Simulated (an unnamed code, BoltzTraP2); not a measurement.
**Na3SeI (invented, antiperovskite type): band edges, effective masses and transport**

Aim: where do the bands of Na3SeI (invented, antiperovskite type) have their extrema, how heavy are electrons and holes, and what Seebeck coefficient follows?

Program: the unnamed code. Level of theory: DFT LDA, scalar-relativistic, plane waves, PAW. Results are calculated unless marked as measured.

Report form: the programs' logs are mostly left out.

### Step 1. Starting point

It takes space group Pm-3m (No. 221, cubic). The conventional cell has a = 6.000 Å, b = 6.000 Å, c = 6.000 Å, α = 90.00°, β = 90.00°, γ = 90.00°. Nearest to I lie 12 Na at 4.24 Å. Se has 6 Na at 3.00 Å nearest. Nearest to Na lie 2 Se at 3.00 Å. Farther neighbours and most contacts between anions are not listed.

### Step 2. A first look on a coarse mesh

A coarse mesh with broad smearing shows cheaply whether there is a gap and how far the cell is from rest. The later settings follow from it.

File input.yaml:

```yaml
crystal:
  lattice:
    - [6.0, 0.0, 0.0]
    - [0.0, 6.0, 0.0]
    - [0.0, 0.0, 6.0]
  atoms:
    - { symbol: I, position: [0.0, 0.0, 0.0] }
    - { symbol: Se, position: [0.5, 0.5, 0.5] }
    - { symbol: Na, position: [0.5, 0.5, 0.0] }
    - { symbol: Na, position: [0.5, 0.0, 0.5] }
    - { symbol: Na, position: [0.0, 0.5, 0.5] }
kpoints:
  mp_grid: { grid: [4, 4, 4] }
hamiltonian:
  xc: lda
scf:
  occupations: { method: gaussian, width: 0.1 }
output:
  forces: true
  stress: true
  eigenvalues: true
```

Started as:

```
$ dft run input.yaml --threads 4 --pin off --max-ram 9216MiB --backend cpu --events-out ev --progress --plain --runs-dir out
```

The job ended after 0.57 s (4 threads of AMD EPYC 9R45, shared host; peak memory 0.58 GiB).

Numbers from this step:

```yaml
free_energy: -17143.2848 eV
pressure: -3.324 GPa
energy_per_atom: -3428.6570 eV
volume_per_atom: 43.20 Å³
vbm_k: 0, 0, 0
cbm_k: 0, 0, 0
gap_on_the_ground_state_mesh: 1.745 eV
direct_gap_on_the_ground_state_mesh: 1.745 eV
```

The cell starts stretched (-3.3 GPa), and the mesh shows a gap of 1.75 eV.

### Step 3. Relaxing the structure

Gaps and masses hang on the geometry, which is therefore relaxed at this level first.

input.yaml, the sections that differ from step 2:

```yaml
kpoints:
  mp_grid: { grid: [6, 6, 6] }
scf:
  occupations: { method: gaussian, width: 0.02 }
output:
  forces: true
  stress: true
  eigenvalues: true
  write_density: true
  write_potential: true
  elf: true
  volumetric_format: npy
relax:
  adjacent_minimum: "off"
  f_tol: 0.005
  max_steps: 80
  cell: { stress_tol: 0.05 }
# crystal, hamiltonian: as in step 2
```

It took 6.3 s on 4 threads; peak memory 0.65 GiB; 23 s of CPU time.

Relaxation path:

```
step  energy less that of the first step (eV)  largest force component (eV/Å)  pressure (GPa)  volume (Å³)
   1                                   0.0000                          0.0000           -3.32       216.00
   2                                  -0.3796                          0.0000           -3.01       196.99
   3                                  -0.8201                          0.0000           -1.75       168.75
   4                                  -0.8978                          0.0000            1.23       143.35
   5                                  -0.9251                          0.0000           -0.21       152.87
   6                                  -0.9262                          0.0000           -0.02       151.43
  7*                                  -0.9230                          0.0000           -0.03       151.43
```

Relaxation steps marked * repeat the geometry before them on a plane-wave basis chosen anew for their cell, so energy and pressure can jump there.

Forces are held to the 48 operations that the run works with; a distortion that breaks them can't arise in this run.

```csv
"conventional cell, symmetrised",before,after,change
a (Å),6.000,5.330,-11.2 %
b (Å),6.000,5.330,-11.2 %
c (Å),6.000,5.330,-11.2 %
volume (Å³/atom),43.20,30.29,-29.9 %
```

Final coordinates:

```cif
data_structure
_symmetry_space_group_name_H-M 'P 1'
_symmetry_Int_Tables_number 1
_cell_length_a 5.3301
_cell_length_b 5.3301
_cell_length_c 5.3301
_cell_angle_alpha 90.000
_cell_angle_beta 90.000
_cell_angle_gamma 90.000
_cell_volume 151.43
loop_
_atom_site_label
_atom_site_type_symbol
_atom_site_fract_x
_atom_site_fract_y
_atom_site_fract_z
_atom_site_occupancy
I1 I 0.00000 0.00000 0.00000 1
Se2 Se 0.50000 0.50000 0.50000 1
Na3 Na 0.50000 0.50000 0.00000 1
Na4 Na 0.50000 0.00000 0.50000 1
Na5 Na 0.00000 0.50000 0.50000 1
```

This step gave:

```
free energy                         : -17144.2082 eV
pressure                            : -0.02782 GPa
energy per atom                     : -3428.8416 eV
volume per atom                     : 30.29 Å³
gap on the ground-state mesh        : 2.223 eV
direct gap on the ground-state mesh : 2.223 eV
```

Electrostatic potential energy in the ac plane at fractional y = 0.500, with atoms of Se and Na within 0.2 Å of it. With pseudopotentials it is smooth inside the atoms' cores, unlike the true potential.

Ten even steps from '0' (-58 eV) to '9' (7 eV), each cell a mean:
```
999998401699999
999999867899999
999999999999999
999999999999999
889999777899998
368997677689984
028996788689960
048997787689972
689998666799987
999999988999999
999999999999999
999999988999999
999998634799999
999998200599999
```
Columns run along a (5.3 Å; values clipped at the 3rd and 97th percentile), rows up along c (5.3 Å). Atoms in or near the plane, at fractional coordinates: Se at (0.50, 0.50), Na at (0.50, 0.00), Na at (0.00, 0.50).

ELF in the ac plane at fractional y = 0.500, with atoms of Se and Na within 0.2 Å of it. It is the smooth field of the valence electrons, not physical close to the nuclei.

Values, 14 rows by 15 columns, each cell a mean:
```
0.02 0.02 0.02 0.01 0.02 0.29 0.58 0.47 0.53 0.53 0.09 0.01 0.01 0.02 0.02
0.02 0.02 0.02 0.03 0.02 0.06 0.26 0.41 0.37 0.16 0.03 0.03 0.03 0.02 0.02
0.01 0.02 0.04 0.12 0.21 0.19 0.14 0.12 0.13 0.16 0.21 0.18 0.08 0.03 0.01
0.02 0.01 0.05 0.27 0.56 0.67 0.68 0.67 0.67 0.68 0.63 0.45 0.15 0.02 0.01
0.31 0.15 0.05 0.30 0.71 0.79 0.80 0.80 0.80 0.80 0.77 0.57 0.13 0.06 0.24
0.57 0.50 0.14 0.25 0.74 0.80 0.72 0.56 0.62 0.78 0.80 0.56 0.10 0.29 0.57
0.32 0.55 0.25 0.21 0.74 0.79 0.54 0.20 0.31 0.71 0.80 0.54 0.11 0.45 0.47
0.46 0.55 0.21 0.22 0.74 0.80 0.62 0.35 0.45 0.74 0.80 0.55 0.11 0.40 0.54
0.52 0.34 0.07 0.28 0.73 0.80 0.78 0.74 0.75 0.80 0.79 0.57 0.11 0.15 0.46
0.09 0.04 0.05 0.30 0.65 0.76 0.78 0.78 0.78 0.77 0.73 0.53 0.15 0.02 0.06
0.01 0.01 0.05 0.20 0.39 0.44 0.40 0.37 0.38 0.42 0.44 0.32 0.12 0.03 0.01
0.02 0.02 0.03 0.06 0.07 0.05 0.09 0.16 0.14 0.06 0.06 0.07 0.04 0.02 0.02
0.02 0.02 0.02 0.02 0.01 0.16 0.50 0.56 0.56 0.37 0.04 0.01 0.02 0.02 0.02
0.02 0.02 0.02 0.01 0.02 0.38 0.57 0.33 0.43 0.59 0.14 0.01 0.01 0.02 0.02
```
Columns run along a (5.3 Å), rows up along c (5.3 Å). Atoms in or near the plane, at fractional coordinates: Se at (0.50, 0.50), Na at (0.50, 0.00), Na at (0.00, 0.50).

Valence density in the ac plane at fractional y = 0.500, with atoms of Se and Na within 0.2 Å of it. It is the smooth field of the valence electrons, not physical close to the nuclei.

Ten steps, logarithmic in the rise over the least value, from '_' (0 e/Å³) to '@' (27 e/Å³), each cell a mean:
```
__________..++%%##--__________
____________::----..__________
______________..______________
____________........__________
..________..::----::..______..
**==..__..::++##**--::..__::++
%%**::....--##@@@@++::....==%%
%%**::__..--**@@%%==::....--##
==::____..::--====::..____..--
__________....::::....________
______________....____________
____________......____________
____________==**++::__________
__________..**%%%%==__________
```
Columns run along a (5.3 Å), rows up along c (5.3 Å). Atoms in or near the plane, at fractional coordinates: Se at (0.50, 0.50), Na at (0.50, 0.00), Na at (0.00, 0.50).

### Step 4. Relaxing the structure

This relaxation starts from the cell in which the run before ended, with a plane-wave basis chosen for that cell.

input.yaml, the sections that differ from step 3:

```yaml
crystal:
  lattice:
    - [5.3300933489, 0.0, 0.0]
    - [0.0, 5.3300933489, 0.0]
    - [0.0, 0.0, 5.3300933489]
  atoms:
    - { symbol: I, position: [0.0, 0.0, 0.0] }
    - { symbol: Se, position: [0.5, 0.5, 0.5] }
    - { symbol: Na, position: [0.5, 0.5, 0.0] }
    - { symbol: Na, position: [0.5, 0.0, 0.5] }
    - { symbol: Na, position: [0.0, 0.5, 0.5] }
output:
  forces: true
  stress: true
  eigenvalues: true
# kpoints, hamiltonian, scf, relax: as in step 3
```

Run time: 1.4 s. Hardware: 4 threads; peak memory 0.56 GiB.

Little changed from the start: no atom moved by 0.005 Å and no cell edge by 0.1 %.

Numbers from this step:

```yaml
pressure: -0.02783 GPa
```

### Step 5. Tight relaxation

The runs that follow take small differences, which need a base closer to rest than an ordinary relaxation gives.

input.yaml, as its differences from that of step 4:

```diff
@@ -16,3 +16,3 @@
 scf:
-  occupations: { method: gaussian, width: 0.02 }
+  occupations: { method: fixed }
 output:
@@ -23,4 +23,4 @@
   adjacent_minimum: "off"
-  f_tol: 0.005
-  max_steps: 80
-  cell: { stress_tol: 0.05 }
+  f_tol: 0.001
+  max_steps: 60
+  cell: { stress_tol: 0.01 }
```

Elapsed: 2.4 s, on 4 threads; peak memory 0.55 GiB.

Little changed from the start: no atom moved by 0.005 Å and no cell edge by 0.1 %.

Numbers from this step:

```
pressure                            : -3.38e-5 GPa
volume per atom                     : 30.24 Å³
gap on the ground-state mesh        : 2.225 eV
direct gap on the ground-state mesh : 2.225 eV
```

### Step 6. Band mesh and path

A mesh of 10×10×10 points at fixed density shows where the extrema lie and feeds the interpolation.

File input.yaml:

```yaml
crystal:
  lattice:
    - [5.3276423858, 0.0, 0.0]
    - [0.0, 5.3276423858, 0.0]
    - [0.0, 0.0, 5.3276423858]
  atoms:
    - { symbol: I, position: [0.0, 0.0, 0.0] }
    - { symbol: Se, position: [0.5, 0.5, 0.5] }
    - { symbol: Na, position: [0.5, 0.5, 0.0] }
    - { symbol: Na, position: [0.5, 0.0, 0.5] }
    - { symbol: Na, position: [0.0, 0.5, 0.5] }
kpoints:
  mp_grid: { grid: [6, 6, 6] }
  band_path:
    path:
      - [[0.0, 0.0, 0.0], [0.0, 0.5, 0.0], [0.5, 0.5, 0.0], [0.0, 0.0, 0.0], [0.5, 0.5, 0.5], [0.0, 0.5, 0.0]]
      - [[0.5, 0.5, 0.5], [0.5, 0.5, 0.0]]
    npoints: 8
hamiltonian:
  xc: lda
scf:
  occupations: { method: gaussian, width: 0.01 }
  n_extra_bands: 11
output:
  eigenvalues: true
  boltztrap: { nscf_kmesh: [10, 10, 10] }
checkpoint:
  read: start.run
  write: ck
  compress: false
  write_wavefunctions: false
  write_every: 100000
```

The job ended after 2.2 s (4 threads; peak memory 0.53 GiB; 8 s of CPU time).

The electronic bands at the labelled points (eV, zero at the Fermi level of the run; v1 is the highest filled band, c1 the lowest empty one):

```
    point     v4     v3     v2     v1    c1    c2    c3    c4
        Γ  -2.45  -1.11  -1.11  -1.11  1.11  3.10  3.10  6.06
  halfway  -2.32  -1.73  -1.27  -1.27  2.12  3.40  3.82  5.75
        X  -2.15  -2.15  -1.48  -1.48  3.49  3.91  3.98  5.06
  halfway  -2.11  -1.54  -1.45  -1.39  3.10  3.40  4.70  5.01
        M  -2.08  -1.41  -1.29  -1.29  2.70  2.90  4.52  4.52
  halfway  -2.23  -1.77  -1.34  -1.21  2.51  3.69  4.37  5.05
        Γ  -2.45  -1.11  -1.11  -1.11  1.11  3.10  3.10  6.06
  halfway  -2.69  -1.49  -1.45  -1.45  3.11  4.24  4.43  4.43
        R  -2.63  -2.07  -2.07  -2.07  4.90  4.90  4.90  4.99
  halfway  -2.41  -1.79  -1.49  -1.35  3.54  3.63  4.47  4.85
        X  -2.15  -2.15  -1.48  -1.48  3.49  3.91  3.98  5.06
jump to R  -2.63  -2.07  -2.07  -2.07  4.90  4.90  4.90  4.99
  halfway  -2.38  -1.77  -1.61  -1.61  3.65  3.75  4.56  4.56
        M  -2.08  -1.41  -1.29  -1.29  2.70  2.90  4.52  4.52
```

The path shows a direct gap of 2.23 eV (valence top at Γ, conduction bottom at Γ).

### Step 7. Search between mesh points

An extremum need not lie on a mesh point. Small steps around each candidate give slope and curvature, and a Newton step moves towards the true extremum.

input.yaml, the sections that differ from step 6:

```yaml
kpoints:
  mp_grid: { grid: [6, 6, 6] }
output:
  eigenvalues: true
  eigenstates:
    kpoints:
      - [0.2, 0.2, -0.5]
      - [0.25, 0.2, -0.5]
      - [0.2, 0.25, -0.5]
      - [0.2, 0.2, -0.45]
      - [0.235355339, 0.235355339, -0.5]
      - [0.235355339, 0.164644661, -0.5]
      - [0.235355339, 0.2, -0.464644661]
      - [0.235355339, 0.2, -0.535355339]
      - [0.2, 0.235355339, -0.464644661]
      - [0.2, 0.235355339, -0.535355339]
      - [0.15, 0.2, -0.5]
      - [0.2, 0.15, -0.5]
      - [0.2, 0.2, -0.55]
      - [0.164644661, 0.164644661, -0.5]
      - [0.164644661, 0.235355339, -0.5]
      - [0.164644661, 0.2, -0.535355339]
      - [0.164644661, 0.2, -0.464644661]
      - [0.2, 0.164644661, -0.535355339]
      - [0.2, 0.164644661, -0.464644661]
# crystal, hamiltonian, scf, checkpoint: as in step 6
```

Elapsed: 1.1 s, on 4 threads; peak memory 0.54 GiB.

### Step 8. Locating the extrema

input.yaml, the sections that differ from step 7:

```yaml
output:
  eigenvalues: true
  eigenstates:
    kpoints:
      - [0.19389247, 0.19389247, -0.5]
      - [0.210559136, 0.19389247, -0.5]
      - [0.19389247, 0.210559136, -0.5]
      - [0.19389247, 0.19389247, -0.483333333]
      - [0.205677583, 0.205677583, -0.5]
      - [0.205677583, 0.182107357, -0.5]
      - [0.205677583, 0.19389247, -0.488214887]
      - [0.205677583, 0.19389247, -0.511785113]
      - [0.19389247, 0.205677583, -0.488214887]
      - [0.19389247, 0.205677583, -0.511785113]
      - [0.177225803, 0.19389247, -0.5]
      - [0.19389247, 0.177225803, -0.5]
      - [0.19389247, 0.19389247, -0.516666667]
      - [0.182107357, 0.182107357, -0.5]
      - [0.182107357, 0.205677583, -0.5]
      - [0.182107357, 0.19389247, -0.511785113]
      - [0.182107357, 0.19389247, -0.488214887]
      - [0.19389247, 0.182107357, -0.511785113]
      - [0.19389247, 0.182107357, -0.488214887]
# crystal, kpoints, hamiltonian, scf, checkpoint: as in step 7
```

It took 1.1 s on 4 threads; peak memory 0.54 GiB.

### Step 9. Effective masses

Central differences along 13 directions give the curvature at each extremum. Two step lengths are used, which the caption names.

input.yaml, the sections that differ from step 8:

```yaml
output:
  eigenvalues: true
  eigenstates:
    kpoints:
      - [0.0, 0.0, 0.0]
      - [0.006783365, 0.0, 0.0]
      - [0.0, 0.006783365, 0.0]
      - [0.0, 0.0, 0.006783365]
      - [0.004796563, 0.004796563, 0.0]
      - [0.004796563, -0.004796563, 0.0]
      - [0.004796563, 0.0, 0.004796563]
      - [0.004796563, 0.0, -0.004796563]
      [... 151 more points cut here ...]
# crystal, kpoints, hamiltonian, scf, checkpoint: as in step 8
```

Wall time 3.4 s (4 threads); peak memory 0.76 GiB; 13 s of CPU time.

This step gave:

* gap: 2.225 eV
* least direct gap at the extrema: 2.225 eV

Principal masses from central differences at 0.008 and 0.03 1/Å; none where several bands meet, where no mass tensor could be fitted or where the gap at the point is too small for a parabola. Band extrema:

```
      band             point      k1      k2    k3  valleys in the zone  degeneracy  E - E_VBM (eV)  direct gap there (eV)  m1 (m_e)  m2 (m_e)  m3 (m_e)  DOS mass of one valley (m_e)  conductivity mass (m_e)  non-parabolicity (1/eV)
conduction                 Γ       0       0     0                    1           1           2.225                  2.225     0.238     0.238     0.238                         0.238                    0.238                        -
   valence                 Γ       0       0     0                    1           3               0                  2.225         -         -         -                             -                        -                        -
   valence  (0.19,0.19,-0.5)  0.1949  0.1949  -0.5                   12           1         -0.1921                  4.737     0.812      7.06      15.7                          4.49                     2.09                        -
```

Cartesian directions of the cell. Directional masses, by row:

```
      band             point  branch from the edge  offset from the edge (eV)  m along 100 (m_e)  m along 010 (m_e)  m along 001 (m_e)  m along 110 (m_e)  m along 101 (m_e)  m along 011 (m_e)  m along 111 (m_e)
conduction                 Γ                     1                          0              0.238              0.238              0.238              0.238              0.238              0.238              0.238
   valence                 Γ                     1                          0               1.92               1.92               1.92               5.03               5.03               5.03               3.26
   valence                 Γ                     2                          0               1.92               1.92               1.92               1.92               1.92               1.92               3.26
   valence                 Γ                     3                          0              0.333              0.333              0.333              0.301              0.301              0.301              0.291
   valence  (0.19,0.19,-0.5)                     1                          0               1.45               1.45                 15              0.811               2.67               2.67               1.19
```

The refined gap is 2.225 eV, within a few meV of the value on the ground-state mesh. The valence top is threefold here, which spin–orbit coupling would split.

(Part 1 of 2 ends here.)

[Launcher and loader lines and one remark on files are left out of these logs.]

[Logs are printed without paths, hosts, clocks, repeated set-up lines and the standing remarks that a program may print on its own settings, such as how far it seeks lower states.]

[Hosts, paths, dates, database ids (printed as entryN), source tags and the programs' standing remarks are cut or masked in the printed files.]
